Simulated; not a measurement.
## WS2/WS2 (multilayer of trigonal-prismatic sheets): band gap by G0W0 on PBE

How far does one-shot GW move the PBE gap of WS2/WS2 (multilayer of trigonal-prismatic sheets)?

Calculated with an electronic-structure code; PBE, then G0W0 on it, plane waves, PAW.

## Step 1: Set-up

The cell holds 6 atoms: 2 W and 4 S. Its edges and angles: a = 3.185 Å, b = 3.185 Å, c = 45.800 Å, α = 90.0°, β = 90.0°, γ = 120.0°. Regions: layer 1 (WS2), 3 atoms (1 W and 2 S); layer 2 (WS2), 3 atoms (1 W and 2 S). Vacuum lies along c.

The start is a generated structure, not a measured one. At the settings of the band run the largest force is still 0.12 eV/Å. Spin-orbit coupling is left out unless a step names it. The default PAW set here is soft_2. Its files were made with PBE. The Coulomb interaction is cut off across the vacuum.

## Step 2: Relaxing the structure

Gaps follow bond lengths, so the structure is brought to rest first.

This step: DFT, PBE-D3(BJ), plane waves, PAW.

Contents of input.yaml:

```yaml
crystal:
  lattice:
    - [3.185, 0.0, 0.0]
    - [-1.5925, 2.7582909111, 0.0]
    - [0.0, 0.0, 45.8]
  atoms:
    - { symbol: W, position: [0.3333333333, 0.6666666667, 0.4329694323] }
    - { symbol: S, position: [0.6666666667, 0.3333333333, 0.4672489083] }
    - { symbol: S, position: [0.6666666667, 0.3333333333, 0.3986899563] }
    - { symbol: W, position: [0.6666666667, 0.3333333333, 0.5670305677] }
    - { symbol: S, position: [0.3333333333, 0.6666666667, 0.6013100437] }
    - { symbol: S, position: [0.3333333333, 0.6666666667, 0.5327510917] }
  periodic: [true, true, false]
kpoints:
  mp_grid: { grid: [9, 9, 1] }
hamiltonian:
  xc: pbe
  dispersion: d3bj
scf:
  occupations: { method: fermi_dirac, width: 0.02 }
relax:
  f_tol: 0.01
  max_steps: 100
  cell: {}
output:
  write_density: true
  write_potential: true
  elf: true
  volumetric_format: npy
```

The run is started by

```console
$ dft run input.yaml --threads 3 --pin off --max-ram 92160MiB --backend cuda --events-out ev --progress --plain --runs-dir out --devices 1 --max-vram 13GiB
```

Numbers of over 12 decimals in the logs are rounded to 6 here.

The log of the run:

```text
GPUs: using 1 of 1 available (devices: 1).
Engine: dft, x86_64-unknown-linux-gnu
Pseudopotentials: kind: paw
Pseudopotential: W, paw, valence charge 14, recommended cutoff 420 eV (normal), W.paw
Pseudopotential: S, paw, valence charge 6, recommended cutoff 420 eV (normal), S.paw
Functional definition: PBE
  parameter kappa = 0.804
  parameter beta = 0.066725
  exchange = pbe_x(kappa = kappa, mu = beta*pi^2/3)
  correlation = pbe_c(beta = beta)
device memory: the entry about to start is reckoned to put 2.7 GiB on a device that reports 54.9 GiB free (of which the cap on the GPU budget leaves the run 13.0 GiB)
GPU FFT provider: cuFFT
GPU libraries: cuBLAS 13.8.2, cuFFT 12.4.0, cuSOLVER 12.3.4
Crystal: 6 atoms, lattice volume = 402.360 Å³
Basis set: ecut = 420 eV, 7917 PW (Γ), exchange–correlation on 48×48×640 points (8 copies of the dense FFT grid, shifted against one another)
Bands: 32, of which v1, the nominal top of the filled ones, is band 26 counted from 1 (25 counted from 0)
Symmetry: 12 space group operations
Space group: P-3m1 (ITA 164), of the structure as read, at distance tolerance 7.4e-5 Å
k-points: 12 of 81
Non-local potential: W, projectors of the file, l = 0: 3, l = 1: 2, l = 2: 2, l = 3: 1
Non-local potential: S, projectors of the file, l = 0: 2, l = 1: 2, l = 2: 2
PAW form: soft (Blöchl's): semilocal exchange-correlation on the pseudo side does not see the compensation charge
PAW one-centre angular grid: W, 590 points (default); XC on 64 Gauss nodes
PAW one-centre angular grid: S, 110 points (default); XC on 64 Gauss nodes
Initial density: superposition of atomic densities (neutral atoms: chi_scale 0, normalization atom), corrected by the library's trained network
Initial wavefunctions: pseudopotential atomic-orbital guess
GPU buffer pool allocated for 184320 grid points (all kernels)
GPU transforms: local potential and band sums: pruned to the plane-wave sphere, on 24×24×320
Functional: x = pbe(κ = 0.804, μ = 0.219515), c = pbe(β = 0.066725)
SCF iter   1: F=—  HF=-24384.974788 eV  |F-HF|=—  |Δ(HF+E_count)|=         —  Δρ=2.77e-3  dr2=3.92e-2  ethr=1.77e-3  ⟨swp⟩=15.0  Hψ=2985  notcnv=0
preconditioner: auto → Resta (q_TF=auto, 1.940 Å⁻¹)  ε∞=2.8  [insulator: Δε(μ)=1.329 eV  Ē_g=8.313 eV  σ=0.020 eV  W_gap=1.00  n_scr=28 (ndim 8)  ℏωp=11.1 eV  f_vac=0.716  D(μ)=0.00/eV (n_scr^D=0)  ε∞_Penn≈2.8  vacuum switching on, ρ_ref=5.0e-3 e/Å³]
SCF iter   2: F=—  HF=-24384.984273 eV  |F-HF|=—  |Δ(HF+E_count)|=   9.49e-3  Δρ=1.71e-3  dr2=3.15e-2  ethr=7.54e-5  ⟨swp⟩=5.1  Hψ=1156  notcnv=0
SCF iter   3: F=—  HF=-24384.982772 eV  |F-HF|=—  |Δ(HF+E_count)|=   1.50e-3  Δρ=1.11e-3  dr2=2.21e-3  ethr=6.06e-5  ⟨swp⟩=3.6  Hψ=704  notcnv=0
SCF iter   4: F=—  HF=-24384.986413 eV  |F-HF|=—  |Δ(HF+E_count)|=   3.64e-3  Δρ=5.38e-4  dr2=2.65e-3  ethr=4.25e-6  ⟨swp⟩=3.7  Hψ=990  notcnv=0
SCF iter   5: F=—  HF=-24384.986407 eV  |F-HF|=—  |Δ(HF+E_count)|=   6.06e-6  Δρ=1.33e-4  dr2=1.46e-4  ethr=4.25e-6  ⟨swp⟩=2.4  Hψ=552  notcnv=0
SCF iter   6: F=—  HF=-24384.986383 eV  |F-HF|=—  |Δ(HF+E_count)|=   2.38e-5  Δρ=3.62e-5  dr2=1.09e-5  ethr=2.80e-7  ⟨swp⟩=3.2  Hψ=871  notcnv=0
SCF iter   7: F=—  HF=-24384.986416 eV  |F-HF|=—  |Δ(HF+E_count)|=   3.32e-5  Δρ=8.14e-6  dr2=1.10e-6  ethr=2.09e-8  ⟨swp⟩=3.2  Hψ=788  notcnv=0
SCF iter   8: F=-24384.986416 eV  HF=-24384.986416 eV  |F-HF|=2.37e-8  |Δ(HF+E_count)|=   4.25e-8  Δρ=2.27e-6  dr2=4.79e-8  ethr=1.92e-10  ⟨swp⟩=14.9  Hψ=4753  notcnv=0
SCF 1 converged in 8 iterations: F = -24384.986416 eV  dr2 = 4.79e-8
  greatest PAW one-centre occupation: 1.000 electrons in one spin orbital (limit 2), on the W atom at site 3 (counted from 0), in its partial waves of l = 0
relax step   1: F+E_penalty+E_count = -24384.98641626 eV  Δ(F+E_penalty+E_count) = +0.000e0 eV  max|allowed force component| = 7.462e-2 eV/Å  Δτ_max = 0.0000 Å  P = -3.504 N/m  Ω = 402.360 Å³  fix = [c, alpha, beta]  reactions: c -0.000 N/m  (8 SCF iters, dr2 threshold 1.00e-7 eV, accepted)
[...]
relax step   2: F+E_penalty+E_count = -24384.97644758 eV  Δ(F+E_penalty+E_count) = +9.969e-3 eV  max|allowed force component| = 2.669e-1 eV/Å  Δτ_max = 0.1316 Å  P = +2.367 N/m  Ω = 389.058 Å³  energy of the carried Pulay correction = +6.242e-4 eV  fix = [c, alpha, beta]  (9 SCF iters, dr2 threshold 6.00e-7 eV, rejected (line search))
[...]
relax step   3: F+E_penalty+E_count = -24385.00292888 eV  Δ(F+E_penalty+E_count) = -1.651e-2 eV  max|allowed force component| = 4.996e-2 eV/Å  Δτ_max = 0.0118 Å  P = +0.036 N/m  Ω = 394.723 Å³  energy of the carried Pulay correction = +3.558e-4 eV  fix = [c, alpha, beta]  reactions: c +0.000 N/m  (14 SCF iters, accepted)
[...]
relax step   4: F+E_penalty+E_count = -24385.00118159 eV  Δ(F+E_penalty+E_count) = +1.747e-3 eV  max|allowed force component| = 1.764e-1 eV/Å  Δτ_max = 0.0410 Å  P = +0.779 N/m  Ω = 395.130 Å³  energy of the carried Pulay correction = +3.367e-4 eV  fix = [c, alpha, beta]  (8 SCF iters, dr2 threshold 1.56e-7 eV, rejected (line search))
[...]
relax step   5: F+E_penalty+E_count = -24385.00391101 eV  Δ(F+E_penalty+E_count) = -9.821e-4 eV  max|allowed force component| = 1.258e-2 eV/Å  Δτ_max = 0.0205 Å  P = +0.024 N/m  Ω = 395.100 Å³  energy of the carried Pulay correction = +3.381e-4 eV  fix = [c, alpha, beta]  reactions: c +0.000 N/m  (11 SCF iters, accepted)
[...]
relax step   6: F+E_penalty+E_count = -24385.00407285 eV  Δ(F+E_penalty+E_count) = -1.618e-4 eV  max|allowed force component| = 4.212e-4 eV/Å  Δτ_max = 0.0134 Å  P = -0.007 N/m  Ω = 395.290 Å³  energy of the carried Pulay correction = +3.291e-4 eV  fix = [c, alpha, beta]  reactions: c -0.000 N/m  (10 SCF iters, dr2 threshold 9.90e-9 eV, accepted)
[...]
relax step   7: F+E_penalty+E_count = -24385.00375275 eV  Δ(F+E_penalty+E_count) = +3.201e-4 eV  max|allowed force component| = 5.033e-4 eV/Å  Δτ_max = 0.0000 Å  P = -0.007 N/m  Ω = 395.290 Å³  fix = [c, alpha, beta]  reactions: c -0.000 N/m  stress off target by 7.16e-3 N/m on what of the cell is left free  SCF on the basis re-selected at this cell (its energy is not comparable with the rows above)  (7 SCF iters)
basis re-selected at this cell: Δ(F+E_penalty+E_count) = +3.201e-4 eV, ΔP = -0.001 N/m vs the last step (what re-selecting the basis moved, of the pressure what is left beyond the Pulay correction that the steps carried, after the strain that the cell walked since its last selection, with what the two solves' SCF thresholds leave and, on support functions, any second-order correction that the steps lacked; it is no m [...]
SCF converged after 7 iterations
Free energy (F): -24385.003753 eV
Harris-Foulkes:  -24385.003753 eV  (|F-HF|=2.18e-11)
Internal energy: -24385.003753 eV  (E = F + TS)
E sigma→0 (E₀):  -24385.003753 eV
Fermi energy:    -4.567493 eV
--- Per-component energies (eV) ---
  E_band       = -1244.911580
  E_kinetic    = 1333.561618
  E_local      = -221118.415921  (includes V_loc(G=0)·N_el)
  E_nonlocal   = 114.698416
  E_hartree    = 109763.036253
  E_xc         = -924.719505
  E_vxc        = -830.606390  (∫ρ·V_xc dr)
  E_paw        = -19526.293110  (= ΣΔE_a)
  E_vpaw       = -270.222244  (= ΣTr[D̂ρ^β])
  E_aug_tail   = -0.000125  (compensation charges beyond the density's cutoff)
  E_ewald      = 105975.345092
  E_disp       = -2.216471  (pairwise vdW)
  E_smearing   = -0.000000  (= −TS)
  E_closure    = 0.000000  (closes the sum)
  Σ components = -24385.003753   (vs F -24385.003753, Δ=0.00e0)
--- Forces (eV/Å), atoms counted from 1 ---
  atom   1  W      0.00000000     0.00000000     0.00008085
  atom   2  S      0.00000000    -0.00000000     0.00004903
  atom   3  S     -0.00000000     0.00000000    -0.00050326
  atom   4  W     -0.00000000    -0.00000000    -0.00008085
  atom   5  S     -0.00000000    -0.00000000     0.00050326
  atom   6  S     -0.00000000     0.00000000    -0.00004903
  max |Σ_I F_I| component: 4.63e-18 eV/Å
--- 2D stress c σ (N/m, compression-positive) ---
       -0.007157       0.000000       0.000000
        0.000000      -0.007157      -0.000000
        0.000000      -0.000000      -0.000000
  P = ½ c Tr σ = -0.0072 N/m
--- Band table (eV; the first three rows and the last of 12) ---
  k-point 0: bands = [... 22 lower, -7.2444, -7.2444, -6.0166, -5.2675, -2.7693, -2.7693, -2.7514, -2.7514, ... 2 higher]
  k-point 1: bands = [... 22 lower, -7.2044, -6.8470, -6.0625, -5.5709, -3.0850, -2.9701, -2.8927, -2.8687, ... 2 higher]
  k-point 2: bands = [... 22 lower, -7.4625, -7.0666, -6.4546, -6.3829, -3.5746, -3.1543, -3.1480, -3.0086, ... 2 higher]
  k-point 11: bands = [... 22 lower, -8.0862, -8.0862, -5.7603, -5.6402, -3.7612, -3.7612, -2.7677, -2.0927, ... 2 higher]
--- Relaxed structure (6 steps of the walk, 4 accepted, 1 SCFs on fresh bases) ---
  F+E_penalty+E_count = -24385.00375275 eV   max|allowed force component| = 5.033e-4 eV/Å   (the final SCF, on the basis selected at the relaxed cell)
  cell:  # Å, volume = 395.2904 Å³
    - [3.156895, 0, 0]
    - [-1.578447, 2.733951, 0]
    - [0, 0, 45.8]
  atoms:
    - { symbol: W, position: [0.333333, 0.666667, 0.433593] }
    - { symbol: S, position: [0.666667, 0.333333, 0.467973] }
    - { symbol: S, position: [0.666667, 0.333333, 0.399173] }
    - { symbol: W, position: [0.666667, 0.333333, 0.566407] }
    - { symbol: S, position: [0.333333, 0.666667, 0.600827] }
    - { symbol: S, position: [0.333333, 0.666667, 0.532027] }
```

Run time: 19 s. Hardware: 1 × NVIDIA H100 80GB HBM3 (shared by 6 runs) with 3 threads of AMD EPYC 7R13 (Zen 3), shared host; peak memory 1 GiB.

The steps of the relaxation:

| step | energy less that of the first step (eV) | largest force component (eV/Å) | volume (Å³) |
| --- | --- | --- | --- |
| 1 | 0.0000 | 0.0746 | 402.36 |
| 2 | 0.0100 | 0.2669 | 389.06 |
| 3 | -0.0165 | 0.0500 | 394.72 |
| 4 | -0.0148 | 0.1764 | 395.13 |
| 5 | -0.0175 | 0.0126 | 395.10 |
| 6 | -0.0177 | 0.0004 | 395.29 |
| 7* | -0.0173 | 0.0005 | 395.29 |

Relaxation steps marked * repeat the geometry before them on a plane-wave basis chosen anew for their cell, so energy and pressure can jump there. Relaxation steps 2, 4 were tried and not accepted.

Forces are held to the 12 operations that the run works with; a distortion that breaks them can't arise in this run.

| cell as run | before | after | change |
| --- | --- | --- | --- |
| a (Å) | 3.185 | 3.157 | -0.9 % |
| b (Å) | 3.185 | 3.157 | -0.9 % |

The atoms that moved most (Å, along periodic axes as changes of fractional coordinates times the final cell, across vacuum about the mean position):

| atom | dx | dy | dz | length |
| --- | --- | --- | --- | --- |
| S2 | 0.000 | 0.000 | 0.033 | 0.033 |
| S6 | 0.000 | 0.000 | -0.033 | 0.033 |
| W1 | 0.000 | 0.000 | 0.029 | 0.029 |
| W4 | 0.000 | 0.000 | -0.029 | 0.029 |
| S5 | 0.000 | 0.000 | -0.022 | 0.022 |
| S3 | 0.000 | 0.000 | 0.022 | 0.022 |

The relaxed structure:

```xyz
6
Lattice="3.1569 0.0000 0.0000 -1.5784 2.7340 0.0000 0.0000 0.0000 45.8000" Properties=species:S:1:pos:R:3
W     0.0000    1.8226   19.8586
S     1.5784    0.9113   21.4332
S     1.5784    0.9113   18.2821
W     1.5784    0.9113   25.9414
S     0.0000    1.8226   27.5179
S     0.0000    1.8226   24.3668
```

## Step 3: The PBE band structure

Levels along a band path, at the cheap level, show where the edges lie and whether the meshes to come will hold them.

This step: DFT, PBE, plane waves, PAW.

The cell differs from the one that the last finished run ended in (c 45.800 → 41.700 Å).

Contents of input.yaml:

```yaml
crystal:
  lattice:
    - [3.1568945706, 0.0, 0.0]
    - [-1.5784472853, 2.7339508952, 0.0]
    - [0.0, 0.0, 41.7]
  atoms:
    - { symbol: W, position: [0.3333333333, 0.6666666667, 0.4270641574] }
    - { symbol: S, position: [0.6666666667, 0.3333333333, 0.4648241863] }
    - { symbol: S, position: [0.6666666667, 0.3333333333, 0.3892596599] }
    - { symbol: W, position: [0.6666666667, 0.3333333333, 0.5729358426] }
    - { symbol: S, position: [0.3333333333, 0.6666666667, 0.6107403401] }
    - { symbol: S, position: [0.3333333333, 0.6666666667, 0.5351758137] }
  periodic: [true, true, false]
kpoints:
  mp_grid: { grid: [9, 9, 1] }
  band_path:
    path:
      - [0, 0, 0]
      - [0.5, 0, 0]
      - [0.3333333333333, 0.3333333333333, 0]
      - [0, 0, 0]
    npoints: 10
hamiltonian:
  xc: pbe
scf:
  occupations: { method: fermi_dirac, width: 0.02 }
  n_extra_bands: 6
output:
  eigenvalues: true
  forces: true
  stress: true
  write_density: true
  write_potential: true
  elf: true
  volumetric_format: npy
```

The log of the run:

```text
[...]
GPUs: using 1 of 1 available (devices: 1).
[...]
GPU FFT provider: cuFFT
GPU libraries: cuBLAS 13.8.2, cuFFT 12.4.0, cuSOLVER 12.3.4
Crystal: 6 atoms, lattice volume = 359.904 Å³
Basis set: ecut = 420 eV, 6919 PW (Γ), exchange–correlation on 48×48×576 points (8 copies of the dense FFT grid, shifted against one another)
Bands: 32, of which v1, the nominal top of the filled ones, is band 26 counted from 1 (25 counted from 0)
Symmetry: 12 space group operations
[...]
k-points: 12 of 81
[...]
GPU buffer pool allocated for 165888 grid points (all kernels)
[...]
SCF iter   1: F=—  HF=-24382.775047 eV  |F-HF|=—  |Δ(HF+E_count)|=         —  Δρ=3.02e-3  dr2=4.18e-2  ethr=1.77e-3  ⟨swp⟩=14.4  Hψ=2943  notcnv=0
[...]
SCF iter   9: F=-24382.787293 eV  HF=-24382.787293 eV  |F-HF|=1.03e-8  |Δ(HF+E_count)|=   7.54e-9  Δρ=1.18e-6  dr2=1.22e-8  ethr=1.92e-10  ⟨swp⟩=19.6  Hψ=4676  notcnv=0
SCF 1 converged in 9 iterations: F = -24382.787293 eV  dr2 = 1.22e-8
[...]
NSCF: frozen V_eff on 31 k-points
SCF converged after 9 iterations
Free energy (F): -24382.787293 eV
[...]
Internal energy: -24382.787293 eV  (E = F + TS)
E sigma→0 (E₀):  -24382.787293 eV
Fermi energy:    -4.567513 eV
[...]
--- Forces (eV/Å), atoms counted from 1 ---
  atom   1  W      0.00000000     0.00000000    -0.08631874
  atom   2  S      0.00000000    -0.00000000    -0.02193064
  atom   3  S      0.00000000    -0.00000000    -0.11500485
  atom   4  W      0.00000000    -0.00000000     0.08631874
  atom   5  S      0.00000000     0.00000000     0.11500485
  atom   6  S      0.00000000     0.00000000     0.02193064
  max |Σ_I F_I| component: 1.73e-17 eV/Å
--- 2D stress c σ (N/m, compression-positive) ---
        4.290123       0.000000       0.000000
        0.000000       4.290123       0.000000
        0.000000       0.000000       0.000000
  P = ½ c Tr σ = 4.2901 N/m
--- Band table (eV; the first three rows and the last of 12) ---
  k-point 0: bands = [... 22 lower, -7.2444, -7.2444, -6.0166, -5.2675, -2.7693, -2.7693, -2.7514, -2.7514, ... 2 higher]
  k-point 1: bands = [... 22 lower, -7.2044, -6.8470, -6.0625, -5.5710, -3.0850, -2.9702, -2.8928, -2.8687, ... 2 higher]
  k-point 2: bands = [... 22 lower, -7.4626, -7.0666, -6.4546, -6.3829, -3.5747, -3.1543, -3.1480, -3.0086, ... 2 higher]
  k-point 11: bands = [... 22 lower, -8.0862, -8.0862, -5.7603, -5.6402, -3.7612, -3.7612, -2.7677, -2.0928, ... 2 higher]
```

Elapsed: 9.2 s, on 1 × NVIDIA H100 80GB HBM3 (shared by 6 runs) with 3 threads; peak memory 1 GiB.

Reading the cycles: dr2 is the Hartree energy of the density residual (eV), the measure of convergence; HF is the Harris–Foulkes estimate of the energy, which meets the free energy F at convergence.

This step gave:

* filled bands: 26
* gap: 1.353 eV
* valence top at: Γ
* conduction bottom at: k = (0.167, 0.167, 0.000)
* least direct gap: 1.879 eV
* cell height: 41.7 Å
* thickness between outer atoms: 9.236 Å
* ionisation potential (top face): 5.267 eV
* electron affinity (top face): 3.914 eV

The gap is indirect, with the least direct gap 0.53 eV higher.

The electronic bands at the labelled points (eV, zero at the top of the highest nominally filled band):

| point | band 23 | band 24 | band 25 | band 26 | band 27 | band 28 | band 29 | band 30 |
| --- | --- | --- | --- | --- | --- | --- | --- | --- |
| Γ | -1.98 | -1.98 | -0.75 | 0.00 | 2.50 | 2.50 | 2.52 | 2.52 |
| halfway | -2.30 | -1.91 | -1.37 | -1.29 | 1.70 | 2.09 | 2.15 | 2.22 |
| M | -1.71 | -1.58 | -1.44 | -1.34 | 2.52 | 2.55 | 2.87 | 3.04 |
| halfway | -2.75 | -2.51 | -0.94 | -0.79 | 2.18 | 2.23 | 3.00 | 3.21 |
| K | -2.82 | -2.82 | -0.49 | -0.37 | 1.51 | 1.51 | 2.50 | 3.17 |
| halfway | -1.86 | -1.75 | -1.32 | -1.30 | 1.35 | 1.81 | 2.33 | 2.51 |
| Γ | -1.98 | -1.98 | -0.75 | 0.00 | 2.50 | 2.50 | 2.52 | 2.52 |

Electrostatic potential energy in the ca plane at fractional y = 0.333, with atoms of S and W within 0.2 Å of it. With pseudopotentials it is smooth inside the atoms' cores, unlike the true potential.

Values in eV, 5 rows by 16 columns, each cell a mean:
```
  0   0   0   0   0   0 -10 -31 -10 -11 -31  -8  -1  -5 -31 -34
  0   0   0   0   0   0 -20 -39 -12 -16 -40 -16  -1  -5 -42 -45
  0   0   0   0   0   0 -11 -31 -10 -12 -32  -8  -1  -5 -31 -34
  0   0   0   0   0   0  -2  -6 -16 -15  -6  -2  -3 -11  -9 -10
  0   0   0   0   0   0  -2  -6 -16 -15  -5  -2  -3 -10  -9  -9
```
Columns run along c (16.0 Å, from fractional 0.22 to 0.60 of the cell; values clipped at the 3rd and 97th percentile), rows up along a (3.2 Å). Atoms in or near the plane, at fractional coordinates: S at (0.46, 0.67), S at (0.39, 0.67), W at (0.57, 0.67).

Valence density in the ca plane at fractional y = 0.333, with atoms of S and W within 0.2 Å of it. It is the smooth field of the valence electrons, not physical close to the nuclei.

Values in e/Å³, 5 rows by 16 columns, each cell a mean:
```
0.0 0.0 0.0 0.0 0.0 0.0 0.4 0.9 0.5 0.5 0.9 0.3 0.1 0.3 1.7 2.0
0.0 0.0 0.0 0.0 0.0 0.0 0.7 0.7 0.5 0.6 0.7 0.6 0.1 0.2 3.4 3.7
0.0 0.0 0.0 0.0 0.0 0.0 0.4 0.9 0.5 0.5 0.9 0.4 0.1 0.3 1.8 2.1
0.0 0.0 0.0 0.0 0.0 0.0 0.1 0.3 0.6 0.5 0.3 0.1 0.1 0.5 0.4 0.4
0.0 0.0 0.0 0.0 0.0 0.0 0.1 0.3 0.5 0.5 0.3 0.1 0.1 0.5 0.4 0.4
```
Columns run along c (16.0 Å, from fractional 0.22 to 0.60 of the cell), rows up along a (3.2 Å). Atoms in or near the plane, at fractional coordinates: S at (0.46, 0.67), S at (0.39, 0.67), W at (0.57, 0.67).

(Continued in part 2 of 2.)

[Paths, hosts, dates, memory and timing lines, banners, echoed tables and standing remarks are left out of the program output.]

[Logs are printed without paths, hosts, clocks, repeated set-up lines and the standing remarks that a program may print on its own settings, such as how far it seeks lower states.]

[Runs of the session that timed out or met a known fault of the program may be left out.]

[Cells called generated may have been cut or substituted from an entry of the Crystallography Open Database or the Materials Project.]

[Hosts, paths, dates, database ids (printed as entryN), source tags and the programs' standing remarks are cut or masked in the printed files.]
